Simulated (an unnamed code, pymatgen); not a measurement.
## Powder indexing, worked

The list is the powder pattern of one crystalline phase, taken with neutrons of λ = 2.41 Å. It contains Bi, Rb and Cl. Its calculated density is 2.17 g/cm³.

Calculated pattern (pymatgen): kinematic powder neutron diffraction, constant wavelength, bound coherent scattering lengths of natural elements, Lorentz factor 1/(sin² θ cos θ), nuclear scattering alone, isotropic B of 0.32 Å² (Bi), 0.49 Å² (Rb) and 0.5 Å² (Cl). Listed are lines of intensity 0.1 or more between 5° and 120°.

2θ in degrees (relative intensity): 20.769 (26), 24.027 (100), 40.384 (0.4), 42.264 (45), 49.201 (86), 53.955 (21), 55.475 (57), 61.307 (2.5), 65.472 (54), 72.132 (76), 76.005 (10), 77.281 (44), 82.326 (5.9), 86.070 (0.8), 87.313 (19), 92.279 (30), 96.013 (52), 97.262 (56), 102.302 (2.1), 106.143 (55), 112.728 (19), 116.829 (50), 118.229 (43)

Q: What are the crystal system, the lattice parameters and the possible space groups?

Take 1/d² = (2 sin θ/λ)² for each line. The values are whole multiples N of one number, 0.007459 Å⁻², so the metric is cubic with N = h² + k² + l².

| 2θ (°) | 1/d² (Å⁻²) | N | hkl | a = d√N (Å) |
| --- | --- | --- | --- | --- |
| 20.769 | 0.02238 | 3 | 111 | 11.5788 |
| 24.027 | 0.02984 | 4 | 200 | 11.5786 |
| 40.384 | 0.08205 | 11 | 311 | 11.5785 |
| 42.264 | 0.08951 | 12 | 222 | 11.5785 |
| 49.201 | 0.11935 | 16 | 400 | 11.5785 |
| 53.955 | 0.14173 | 19 | 331 | 11.5785 |
| 55.475 | 0.14918 | 20 | 420 | 11.5786 |
| 61.307 | 0.17902 | 24 | 422 | 11.5786 |
| 65.472 | 0.20140 | 27 | 511, 333 | 11.5786 |
| 72.132 | 0.23869 | 32 | 440 | 11.5786 |
| 76.005 | 0.26107 | 35 | 531 | 11.5786 |
| 77.281 | 0.26853 | 36 | 600, 442 | 11.5785 |
| 82.326 | 0.29836 | 40 | 620 | 11.5786 |
| 86.070 | 0.32075 | 43 | 533 | 11.5785 |

(The table shows the first 14 lines; the rest index alike.) Cell: a = 11.5786 Å; volume 1552.3 Å³.

All indices obey h, k, l all odd or all even, so the lattice is face-centred (F). The space group sets no further condition on zones or rows. Absences alone leave F23, Fm-3, F432, F-43m and Fm-3m; intensities must choose among them.

The cell's mass is ρV/1.6605 = 2029 u, which 4 × RbBiCl6 (507.17 u each) matches.

The structure behind the pattern is RbBiCl6 in Fm-3m (no. 225):

```csv
site,atom,x,y,z
4a,Bi,0,0,0
4b,Rb,1/2,0,0
24e,Cl,0.7849,0,0
```

The structure is made up (other elements in a known structure type) and was relaxed with DFT (r2SCAN) in that symmetry; it need not be stable.

What the underlying runs cost (RbBiCl6), all on 4 threads of Arm Neoverse V2, shared host:

| program | run | level | atoms | k-mesh | cutoff | wall time |
| --- | --- | --- | --- | --- | --- | --- |
| pymatgen | neutron powder pattern | – | – | – | – | 1.8 s |
| unnamed code | cell relaxation | r2SCAN | 8 | 5×5×5 | 500 eV | 27 s |

[Logs are printed without paths, hosts, clocks, repeated set-up lines and the standing remarks that a program may print on its own settings, such as how far it seeks lower states.]

[A formula made up here can match a known compound.]
